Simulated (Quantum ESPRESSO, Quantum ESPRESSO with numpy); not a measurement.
# Strain and the band edges of CdH2 (invented, CdI2 type), part 2 of 2

Wanted: volume and shear deformation potentials of CdH2 (invented, CdI2 type), with elastic constants from the same runs. The cell was relaxed beforehand at this level; its volume lies 16.4 % under that of the starting entry.

Quantum ESPRESSO 7.5; DFT PBE, scalar-relativistic, plane waves, SG15 norm-conserving pseudopotentials.

So far. Step 2 (Ground state): At this level the gap is 1.63 eV on the k-mesh of the self-consistent run, which can miss the band edges. Step 3 (Effective masses): The refined gap is 1.601 eV, 33 meV under the value on the ground-state mesh, which misses an extremum.

## Step 9: Strained cell: along x, +1 %

Input file bands.in:

```
 &control
  verbosity = 'high'
    calculation='bands',
    prefix='x',
    outdir='./tmp',
    pseudo_dir='./pseudo',
 /
 &system
  nbnd = 17
    ibrav=0,
    nat=3,
    ntyp=2,
    ecutwfc=60.0,
    occupations='fixed',
 /
 &electrons
  diago_full_acc = .true.
  diago_thr_init = 1.0d-9
    conv_thr=1.0d-10,
    mixing_beta=0.7,
    electron_maxstep=100,
 /
 ATOMIC_SPECIES
 Cd    112.4140  Cd.upf
 H       1.0080  H.upf
CELL_PARAMETERS angstrom
     3.201367651    0.000000000    0.000000000
    -1.600683825    2.745015557    0.000000000
     0.000000000    0.000000000    5.156278578
ATOMIC_POSITIONS crystal
 Cd     0.000000000   0.000000000   0.000000000
 H      0.332828183   0.665656367   0.196035791
 H      0.667171817   0.334343633   0.803964209
K_POINTS crystal
 4
   0.333333333  0.333333333  0.000000000 1
  -0.472561171  0.236280585  0.000000000 1
  -0.236280585 -0.236280585  0.000000000 1
  -0.236280585  0.472561171  0.000000000 1
```

Run with:

```bash
OMP_NUM_THREADS=1 mpirun -n 4 pw.x -nk 4 -in bands.in > bands.out
```

The log of the run:

```text
[banner, memory and clock lines left out]
Program PWSCF v.7.5

     Atomic positions and unit cell read from directory:
     ./tmp/x.save/

     Message from routine setup:
     using ibrav=0 with symmetry is DISCOURAGED, use correct ibrav instead

     G-vector sticks info

     bravais-lattice index     =            0
     lattice parameter (alat)  =       6.0497  a.u.
     unit-cell volume          =     305.7830 (a.u.)^3
     number of atoms/cell      =            3
     number of atomic types    =            2
     number of electrons       =        22.00
[...]
-2.1094   3.9298   3.9409   6.7373  11.9351  11.9540  12.4652  15.7691
    15.8154

          k =-0.4726-0.0000 0.0000 (  2395 PWs)   bands (ev):

   -96.4763 -57.5297 -57.5234 -57.5117  -3.0288  -2.5717  -2.5161  -2.2862
[...]
18.3323

          k =-0.2363-0.4133 0.0000 (  2393 PWs)   bands (ev):

[...]
18.3265

          k =-0.2363 0.4133 0.0000 (  2393 PWs)   bands (ev):

   -96.4763 -57.5319 -57.5219 -57.5116  -3.0481  -2.5508  -2.5248  -2.2811
    -2.0119   1.2838   5.1936   8.4028  10.5388  12.4259  13.8838  15.0062
    18.3265

     XML data file, pseudopotentials, collected wavefunctions
```

It took 1 s on 4 MPI ranks of Arm Neoverse V1, shared host; peak memory 0.14 GiB.

From the highest filled level of the list; bands 1 to 11 are filled. Levels at the listed points:

```tsv
k1	k2	k3	band 9 (eV)	band 10 (eV)	band 11 (eV)	band 12 (eV)	band 13 (eV)	band 14 (eV)
0.3333	0.3333	0	-7.303	-1.264	-1.253	1.544	6.741	6.76
-0.4726	0.2363	0	-7.216	-3.937	-0.0511	3.243	5.325	7.213
-0.2363	-0.2363	0	-7.205	-3.91	0	3.209	5.345	7.232
-0.2363	0.4726	0	-7.205	-3.91	0	3.209	5.345	7.232
```

## Step 10: Ground state of the strained cell: along x, -1 %

The opposite sign, so that central differences cancel the even orders.

The cell differs from the one that the last finished run ended in (a 3.201 → 3.138 Å, b 3.178 → 3.162 Å, γ 120.2 → 119.8°).

Input file relax.in:

```
 &control
    calculation='relax',
    prefix='x',
    outdir='./tmp',
    pseudo_dir='./pseudo',
    tprnfor=.true.,
    tstress=.true.,
    forc_conv_thr=1.5d-04,
    etot_conv_thr=1.0d-06,
    nstep=40,
 /
 &system
    ibrav=0,
    nat=3,
    ntyp=2,
    ecutwfc=60.0,
    occupations='fixed',
    nbnd=13,
 /
 &electrons
    conv_thr=1.0d-10,
    mixing_beta=0.7,
    electron_maxstep=100,
 /
 &ions
 /
ATOMIC_SPECIES
 Cd    112.4140  Cd.upf
 H       1.0080  H.upf
CELL_PARAMETERS angstrom
     3.137974232    0.000000000    0.000000000
    -1.568987116    2.745015557    0.000000000
     0.000000000    0.000000000    5.156278578
ATOMIC_POSITIONS crystal
 Cd     0.000000000   0.000000000   0.000000000
 H      0.333333333   0.666666667   0.197676118
 H      0.666666667   0.333333333   0.802323882
K_POINTS automatic
 9 9 4 0 0 0
```

Run with:

```bash
OMP_NUM_THREADS=1 mpirun -n 4 pw.x -nk 4 -in relax.in > relax.out
```

The log of the run:

```text
[banner, memory and clock lines left out]
Program PWSCF v.7.5

     Message from routine setup:
     using ibrav=0 with symmetry is DISCOURAGED, use correct ibrav instead

     G-vector sticks info

     bravais-lattice index     =            0
     lattice parameter (alat)  =       5.9299  a.u.
     unit-cell volume          =     299.7279 (a.u.)^3
     number of atoms/cell      =            3
     number of atomic types    =            2
     number of electrons       =        22.00
[...]
bfgs converged in   8 scf cycles and   7 bfgs steps
     (criteria: energy <  1.0E-06 Ry, force <  1.5E-04 Ry/Bohr)

     End of BFGS Geometry Optimization

     Final energy             =    -313.1148969288 Ry

     File ./tmp/x.bfgs deleted, as requested
Begin final coordinates

ATOMIC_POSITIONS (crystal)
[...]
H                0.3337436275        0.6674872560        0.1993291021
H                0.6662563725        0.3325127440        0.8006708979
End final coordinates

     XML data file, charge density, pseudopotentials, collected wavefunctions
[key lines of the parts left out:]
!    total energy              =    -313.11489693 Ry
convergence has been achieved in   3 iterations
```

Elapsed: 48 s, on 4 MPI ranks; peak memory 0.14 GiB.

The steps of the relaxation:

```tsv
step	energy less that of the first step (eV)	largest force (eV/Å)
1	0.0000	0.0301
2	0.0000	0.0279
3	-0.0001	0.0256
4	-0.0001	0.0221
5	-0.0002	0.0169
6	-0.0002	0.0091
7	-0.0003	0.0018
8	-0.0003	0.0017
```

The relaxed structure:

```
Cd H
1.0
     3.13797    0.00000    0.00000
    -1.56899    2.74502    0.00000
     0.00000    0.00000    5.15628
Cd H
1 2
Direct
  0.00000 0.00000 0.00000
  0.33374 0.66749 0.19933
  0.66626 0.33251 0.80067
```

From the first step to the last the energy fell by 0.000 eV, and the largest move was 0.009 Å (H3 and 1 other atom alike).

## Step 11: Strained cell: along x, -1 %

bands.in: that of step 9 with these lines changed.

```diff
@@ -26,4 +26,4 @@
 CELL_PARAMETERS angstrom
-     3.201367651    0.000000000    0.000000000
-    -1.600683825    2.745015557    0.000000000
+     3.137974232    0.000000000    0.000000000
+    -1.568987116    2.745015557    0.000000000
      0.000000000    0.000000000    5.156278578
@@ -31,4 +31,4 @@
  Cd     0.000000000   0.000000000   0.000000000
- H      0.332828183   0.665656367   0.196035791
- H      0.667171817   0.334343633   0.803964209
+ H      0.333743628   0.667487256   0.199329102
+ H      0.666256372   0.332512744   0.800670898
 K_POINTS crystal
```

Run with:

```bash
OMP_NUM_THREADS=1 mpirun -n 4 pw.x -nk 4 -in bands.in > bands.out
```

The log of the run:

```text
[banner, memory and clock lines left out]
Program PWSCF v.7.5

     Atomic positions and unit cell read from directory:
     ./tmp/x.save/

     Message from routine setup:
     using ibrav=0 with symmetry is DISCOURAGED, use correct ibrav instead

     G-vector sticks info

     bravais-lattice index     =            0
     lattice parameter (alat)  =       5.9299  a.u.
     unit-cell volume          =     299.7279 (a.u.)^3
     number of atoms/cell      =            3
     number of atomic types    =            2
     number of electrons       =        22.00
[...]
-1.9044   4.1765   4.1872   7.0551  12.1341  12.1505  12.7345  16.0335
    16.0780

          k =-0.4726-0.0000 0.0000 (  2363 PWs)   bands (ev):

   -96.2772 -57.3393 -57.3267 -57.3117  -2.8993  -2.3643  -2.3584  -2.0880
[...]
18.6482

          k =-0.2363-0.4052 0.0000 (  2344 PWs)   bands (ev):

[...]
18.6388

          k =-0.2363 0.4052 0.0000 (  2344 PWs)   bands (ev):

   -96.2773 -57.3370 -57.3281 -57.3118  -2.8797  -2.3854  -2.3490  -2.0935
    -1.8125   1.4578   5.3894   8.7619  10.7794  12.5602  14.1573  15.3376
    18.6388

     XML data file, pseudopotentials, collected wavefunctions
```

Run time: 1 s. Hardware: 4 MPI ranks; peak memory 0.14 GiB.

From the highest filled level of the list; bands 1 to 11 are filled. Levels at the listed points:

```tsv
k1	k2	k3	band 9 (eV)	band 10 (eV)	band 11 (eV)	band 12 (eV)	band 13 (eV)	band 14 (eV)
0.3333	0.3333	0	-7.346	-1.265	-1.254	1.614	6.693	6.709
-0.4726	0.2363	0	-7.243	-3.955	0	3.291	5.358	7.135
-0.2363	-0.2363	0	-7.254	-3.984	-0.0521	3.32	5.338	7.119
-0.2363	0.4726	0	-7.254	-3.984	-0.0521	3.32	5.338	7.119
```

## Step 12: Ground state of the strained cell: along z, +1 %

A stretch along z gives the potentials and stresses for that axis.

The cell differs from the one that the last finished run ended in (a 3.138 → 3.170 Å, b 3.162 → 3.170 Å, c 5.156 → 5.208 Å, γ 119.8 → 120.0°).

relax.in: that of step 10 with these lines changed.

```diff
@@ -30,5 +30,5 @@
 CELL_PARAMETERS angstrom
-     3.137974232    0.000000000    0.000000000
-    -1.568987116    2.745015557    0.000000000
-     0.000000000    0.000000000    5.156278578
+     3.169670941    0.000000000    0.000000000
+    -1.584835470    2.745015557    0.000000000
+     0.000000000    0.000000000    5.207841364
 ATOMIC_POSITIONS crystal
```

Run with:

```bash
OMP_NUM_THREADS=1 mpirun -n 4 pw.x -nk 4 -in relax.in > relax.out
```

The log of the run:

```text
[banner, memory and clock lines left out]
Program PWSCF v.7.5

     Message from routine setup:
     using ibrav=0 with symmetry is DISCOURAGED, use correct ibrav instead

     G-vector sticks info

     bravais-lattice index     =            0
     lattice parameter (alat)  =       5.9898  a.u.
     unit-cell volume          =     305.7830 (a.u.)^3
     number of atoms/cell      =            3
     number of atomic types    =            2
     number of electrons       =        22.00
[...]
bfgs converged in   8 scf cycles and   7 bfgs steps
     (criteria: energy <  1.0E-06 Ry, force <  1.5E-04 Ry/Bohr)

     End of BFGS Geometry Optimization

     Final energy             =    -313.1150006238 Ry

     File ./tmp/x.bfgs deleted, as requested
Begin final coordinates

ATOMIC_POSITIONS (crystal)
[...]
H                0.3333333330        0.6666666670        0.1957166905
H                0.6666666670        0.3333333330        0.8042833095
End final coordinates

     XML data file, charge density, pseudopotentials, collected wavefunctions
[key lines of the parts left out:]
!    total energy              =    -313.11500062 Ry
convergence has been achieved in   1 iterations
```

It took 23 s on 4 MPI ranks; peak memory 0.14 GiB.

## Step 13: Strained cell: along z, +1 %

bands.in: that of step 11 with these lines changed.

```diff
@@ -26,9 +26,9 @@
 CELL_PARAMETERS angstrom
-     3.137974232    0.000000000    0.000000000
-    -1.568987116    2.745015557    0.000000000
-     0.000000000    0.000000000    5.156278578
+     3.169670941    0.000000000    0.000000000
+    -1.584835470    2.745015557    0.000000000
+     0.000000000    0.000000000    5.207841364
 ATOMIC_POSITIONS crystal
  Cd     0.000000000   0.000000000   0.000000000
- H      0.333743628   0.667487256   0.199329102
- H      0.666256372   0.332512744   0.800670898
+ H      0.333333333   0.666666667   0.195716690
+ H      0.666666667   0.333333333   0.804283310
 K_POINTS crystal
```

Run with:

```bash
OMP_NUM_THREADS=1 mpirun -n 4 pw.x -nk 4 -in bands.in > bands.out
```

The log of the run:

```text
[banner, memory and clock lines left out]
Program PWSCF v.7.5

     Atomic positions and unit cell read from directory:
     ./tmp/x.save/

     Message from routine setup:
     using ibrav=0 with symmetry is DISCOURAGED, use correct ibrav instead

     G-vector sticks info

     bravais-lattice index     =            0
     lattice parameter (alat)  =       5.9898  a.u.
     unit-cell volume          =     305.7830 (a.u.)^3
     number of atoms/cell      =            3
     number of atomic types    =            2
     number of electrons       =        22.00
[...]
-2.1161   3.9532   3.9532   6.7939  11.9046  11.9046  12.4375  15.8029
    15.8029

          k =-0.4726-0.0000 0.0000 (  2401 PWs)   bands (ev):

   -96.4866 -57.5441 -57.5348 -57.5216  -3.0738  -2.5776  -2.5469  -2.2970
[...]
18.3663

          k =-0.2363-0.4092 0.0000 (  2401 PWs)   bands (ev):

[...]
18.3663

          k =-0.2363 0.4092 0.0000 (  2401 PWs)   bands (ev):

   -96.4866 -57.5441 -57.5348 -57.5216  -3.0738  -2.5776  -2.5469  -2.2970
    -2.0212   1.2678   5.1735   8.4794  10.5242  12.3678  13.8747  15.0189
    18.3663

     XML data file, pseudopotentials, collected wavefunctions
```

Wall time 1 s (4 MPI ranks); peak memory 0.14 GiB; 3.7 s of CPU time.

From the highest filled level of the list; bands 1 to 11 are filled. Levels at the listed points:

```tsv
k1	k2	k3	band 9 (eV)	band 10 (eV)	band 11 (eV)	band 12 (eV)	band 13 (eV)	band 14 (eV)
0.3333	0.3333	0	-7.29	-1.22	-1.22	1.62	6.731	6.731
-0.4726	0.2363	0	-7.195	-3.906	0	3.306	5.351	7.194
-0.2363	-0.2363	0	-7.195	-3.906	0	3.306	5.351	7.194
-0.2363	0.4726	0	-7.195	-3.906	0	3.306	5.351	7.194
```

## Step 14: Ground state of the strained cell: along z, -1 %

The same strain reversed: the difference of the two runs gives the linear term.

The cell differs from the one that the last finished run ended in (c 5.208 → 5.105 Å).

relax.in: that of step 12 with these lines changed.

```diff
@@ -32,3 +32,3 @@
     -1.584835470    2.745015557    0.000000000
-     0.000000000    0.000000000    5.207841364
+     0.000000000    0.000000000    5.104715792
 ATOMIC_POSITIONS crystal
```

Run with:

```bash
OMP_NUM_THREADS=1 mpirun -n 4 pw.x -nk 4 -in relax.in > relax.out
```

The log of the run:

```text
[banner, memory and clock lines left out]
Program PWSCF v.7.5

     Message from routine setup:
     using ibrav=0 with symmetry is DISCOURAGED, use correct ibrav instead

     G-vector sticks info

     bravais-lattice index     =            0
     lattice parameter (alat)  =       5.9898  a.u.
     unit-cell volume          =     299.7279 (a.u.)^3
     number of atoms/cell      =            3
     number of atomic types    =            2
     number of electrons       =        22.00
[...]
bfgs converged in   8 scf cycles and   7 bfgs steps
     (criteria: energy <  1.0E-06 Ry, force <  1.5E-04 Ry/Bohr)

     End of BFGS Geometry Optimization

     Final energy             =    -313.1149706707 Ry

     File ./tmp/x.bfgs deleted, as requested
Begin final coordinates

ATOMIC_POSITIONS (crystal)
[...]
H                0.3333333330        0.6666666670        0.1996380162
H                0.6666666670        0.3333333330        0.8003619838
End final coordinates

     XML data file, charge density, pseudopotentials, collected wavefunctions
[key lines of the parts left out:]
!    total energy              =    -313.11497067 Ry
convergence has been achieved in   1 iterations
```

It took 21 s on 4 MPI ranks; peak memory 0.14 GiB; 84 s of CPU time.

## Step 15: Strained cell: along z, -1 %

bands.in: that of step 13 with these lines changed.

```diff
@@ -28,7 +28,7 @@
     -1.584835470    2.745015557    0.000000000
-     0.000000000    0.000000000    5.207841364
+     0.000000000    0.000000000    5.104715792
 ATOMIC_POSITIONS crystal
  Cd     0.000000000   0.000000000   0.000000000
- H      0.333333333   0.666666667   0.195716690
- H      0.666666667   0.333333333   0.804283310
+ H      0.333333333   0.666666667   0.199638016
+ H      0.666666667   0.333333333   0.800361984
 K_POINTS crystal
```

Run with:

```bash
OMP_NUM_THREADS=1 mpirun -n 4 pw.x -nk 4 -in bands.in > bands.out
```

The log of the run:

```text
[banner, memory and clock lines left out]
Program PWSCF v.7.5

     Atomic positions and unit cell read from directory:
     ./tmp/x.save/

     Message from routine setup:
     using ibrav=0 with symmetry is DISCOURAGED, use correct ibrav instead

     G-vector sticks info

     bravais-lattice index     =            0
     lattice parameter (alat)  =       5.9898  a.u.
     unit-cell volume          =     299.7279 (a.u.)^3
     number of atoms/cell      =            3
     number of atomic types    =            2
     number of electrons       =        22.00
[...]
-1.8971   4.1639   4.1639   6.9920  12.1871  12.1871  12.7563  16.0474
    16.0474

          k =-0.4726-0.0000 0.0000 (  2357 PWs)   bands (ev):

   -96.2661 -57.3237 -57.3144 -57.3010  -2.8528  -2.3575  -2.3257  -2.0765
[...]
18.6147

          k =-0.2363-0.4092 0.0000 (  2357 PWs)   bands (ev):

[...]
18.6147

          k =-0.2363 0.4092 0.0000 (  2357 PWs)   bands (ev):

   -96.2661 -57.3237 -57.3144 -57.3010  -2.8528  -2.3575  -2.3257  -2.0765
    -1.8023   1.4728   5.4109   8.6833  10.7927  12.6200  14.1674  15.3240
    18.6147

     XML data file, pseudopotentials, collected wavefunctions
```

Wall time 0.99 s (4 MPI ranks); peak memory 0.14 GiB.

From the highest filled level of the list; bands 1 to 11 are filled. Levels at the listed points:

```tsv
k1	k2	k3	band 9 (eV)	band 10 (eV)	band 11 (eV)	band 12 (eV)	band 13 (eV)	band 14 (eV)
0.3333	0.3333	0	-7.308	-1.247	-1.247	1.581	6.776	6.776
-0.4726	0.2363	0	-7.213	-3.938	0	3.272	5.382	7.209
-0.2363	-0.2363	0	-7.213	-3.938	0	3.272	5.382	7.209
-0.2363	0.4726	0	-7.213	-3.938	0	3.272	5.382	7.209
```

## Step 16: Deformation potentials

Levels of different cells share no zero. Differences between bands need none; single edges are taken against the potential at the nuclei and a deep semicore band.

This step: DFT PBE, scalar-relativistic, plane waves, SG15 norm-conserving pseudopotentials (Quantum ESPRESSO with numpy post-processing).

Numbers from this step:

| Property | Result |
| --- | --- |
| modulus for uniform scaling (Voigt) | 24.9 GPa |
| conduction volume potential | -3.585 eV, from the deepest semicore band |
| valence volume potential | -1.323 eV, from the deepest semicore band |
| longitudinal constants | 67.1, 67.1, 2 GPa, along x, y and z of the run's Cartesian frame, ions relaxed |
| effective acoustic potentials | 4.27, 2.13 eV, electrons and holes, as the scattering model takes them: the volume part, with a shear part where a uniaxial potential or b and d were obtained; below cubic symmetry the r.m.s. over the strain directions that were run, each counted once |
| bulk modulus | 1.9 GPa |
| volume deformation potential of the gap | -2.263 eV, dE_gap/dlnV |

Central differences at +-0.01; hydro per unit volume strain; mean over a degenerate set; potential at the nuclei: smooth potential under a Gaussian of 0.2 Å, mean over atoms; neither reference gives absolute potentials. Deformation, by row:

```tsv
strain	band	point	kx (Å⁻¹)	ky (Å⁻¹)	kz (Å⁻¹)	dE/d(strain), from the electrostatic potential at the nuclei (eV)	the same from the deepest semicore band (eV)	lowest branch less the mean (eV)	highest branch less the mean (eV)
hydro	conduction	K	0.661	1.144	0	-3.755	-3.585	-	-
hydro	valence	Γ-K 0.71	-0.937	0	0	-1.492	-1.323	-	-
xx	conduction	K	0.661	1.144	0	-6.182	-5.941	-	-
xx	valence	Γ-K 0.71	-0.937	0	0	-5.245	-5.004	-	-
xx	valence	Γ-K 0.71	-0.468	-0.811	0	-0.085	0.156	-	-
zz	conduction	K	0.661	1.144	0	1.1	1.116	-	-
zz	valence	Γ-K 0.71	-0.937	0	0	-0.861	-0.845	-	-
```

One per cent more volume, by uniform scaling, moves the gap of 1.60 eV by -23 meV.

## Step 17: Outcome

| Item | Value |
| --- | --- |
| modulus for uniform scaling (Voigt) | 24.9 GPa |
| conduction volume potential | -3.585 eV, from the deepest semicore band |
| valence volume potential | -1.323 eV, from the deepest semicore band |
| longitudinal constants | 67.1, 67.1, 2 GPa, along x, y and z of the run's Cartesian frame, ions relaxed |
| effective acoustic potentials | 4.27, 2.13 eV, electrons and holes, as the scattering model takes them: the volume part, with a shear part where a uniaxial potential or b and d were obtained; below cubic symmetry the r.m.s. over the strain directions that were run, each counted once |
| bulk modulus | 1.9 GPa |
| volume deformation potential of the gap | -2.263 eV, dE_gap/dlnV |

The gap changes by -2.26 eV per unit of uniform volume strain; no pressure coefficient is given, since the simple scheme used here fails for monoclinic and triclinic cells, for very soft cells and where levels near the edge can cross. Uniform shrinking of the cell opens the gap. Differences between bands need no reference. Shifts of a single edge depend on the reference, and neither one used here is absolute. Spin–orbit coupling is left out, which can shift and split bands of the heavier elements. The structure was built on a prototype and is not known to exist; its stability against other structures was not tested.

[Launcher and loader lines and one remark on files are left out of these logs.]

[Logs are printed without paths, hosts, clocks, repeated set-up lines and the standing remarks that a program may print on its own settings, such as how far it seeks lower states.]

[Hosts, paths, dates, database ids (printed as entryN), source tags and the programs' standing remarks are cut or masked in the printed files.]
